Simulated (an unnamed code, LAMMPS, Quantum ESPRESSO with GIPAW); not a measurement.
# From local structure to NMR parameters in Si4Al6Mg3Na6O23

The model is an aluminosilicate glass of 42 atoms, Si4Al6Mg3Na6O23, relaxed by DFT.

```tsv
atom	surroundings	further	mean bond (Å)	bridge angle (°)
Si1	Q3	next 2 Al, 1 Si	1.652	128
Si2	Q3	next 2 Al, 1 Si	1.652	137
Si3	Q3	next 3 Al	1.645	138
Si4	Q3	next 2 Al (a shared edge)	1.650	103
Na14	Na[4]	-	2.617	-
Na15	Na[6]	-	2.493	-
Na16	Na[5]	-	2.443	-
Na17	Na[3]	-	2.378	-
Na18	Na[5]	-	2.351	-
Na19	Na[5]	-	2.436	-
```

Q: Estimate the NMR parameters of these atoms (PBE; GIPAW shieldings, PAW field gradients).

Shifts follow from reference lines fitted to measured solids with this functional and these files. 29Si: δ = (307.6 − σ) / 1.246, zero at TMS, fitted to 11 measured sites in Al2Si2O5(OH)4, Al2SiO5, BaSiO3, Li2Si2O5, LiAlSi2O6, Mg3Si4O10(OH)2, Na2Si2O5, SiO2 and SrLi2SiO4 and others, with a scatter of 1.4 ppm (standard error over the points kept); 23Na: δ = (558.5 − σ) / 1.367, zero at aqueous Na+, fitted to 5 measured sites in Na2S, Na2Si2O5, NaCl, NaF and NaOH, with a scatter of 2.9 ppm (standard error over the points kept). Those crystals were relaxed in atoms and cell by the unnamed code on the PAW set used for this model (soft_1). The σ that goes into the lines is σ_iso plus the shape term of a spherical sample, 7.6 ppm here. No line is used for 25Mg: fewer than four measured compounds were at hand. The silicon line rests on four-coordinate oxides alone. Of the shifts, some of 23Na (fitted from 7.17 to 49.8 ppm) lie beyond the fitted range, where the error can exceed the scatter.

σ_iso holds no macroscopic shape term. C_Q is for 23Na.

```tsv
atom	σ_iso (ppm)	span (ppm)	δ_iso (ppm)	C_Q (MHz)	η_Q
Si1	397.8	54.7	-78.5	-	-
Si2	400.0	65.1	-80.3	-	-
Si3	400.4	44.2	-80.6	-	-
Si4	387.8	69.8	-70.5	-	-
Na14	557.8	31.2	-5.0	-3.34	0.90
Na15	536.7	30.4	10.4	3.85	0.90
Na16	529.6	44.7	15.6	4.07	0.89
Na17	544.5	45.6	4.7	-4.54	0.97
Na18	522.2	30.5	21.0	3.99	0.54
Na19	538.5	42.4	9.1	4.16	0.91
```

The 23Na shift falls as the mean bond lengthens (correlation -0.75 over 6 atoms). The shares of structural units belong to this one small cell, cooled at 100 K/ps, and are not those of a real glass; strain and the lack of motion tend to raise C_Q of tetrahedral and modifier sites. The response used a single k-point, (¼, ¼, ¼). In tests on three oxide cells of about 25 atoms that left errors of 1 to 3.5 ppm on Si and Al, under 1 ppm on B, Li and H and 5 to 12 ppm on O (r.m.s., against a shifted 2×2×2 mesh); other nuclei were not tested. Spans missed by up to 10 ppm on Si and Al and by tens of ppm on O, so none are given for anions.

Measured cost of this study's runs, whether or not they are used above (PBE, Na6Mg3Al6Si4O23, 42 atoms), on shared hosts:

| program | run | k-mesh | cutoff | hardware | wall time |
| --- | --- | --- | --- | --- | --- |
| unnamed code | SCF and fields at the nuclei | 2×2×2 | 420 eV | 4 threads of Arm Neoverse V1 | 31 s |

Each time is that of one step. Some steps read the files of earlier runs, which need not all be listed here.

[Logs are printed without paths, hosts, clocks, repeated set-up lines and the standing remarks that a program may print on its own settings, such as how far it seeks lower states.]

[Hosts, paths, dates, database ids (printed as entryN), source tags and the programs' standing remarks are cut or masked in the printed files.]

[Where a shifted k mesh is named, it is that of the shielding runs; field gradients and relaxations by the unnamed code can have run on the unshifted mesh.]

[This study's Quantum ESPRESSO runs used a patched development version (8.0dev).]
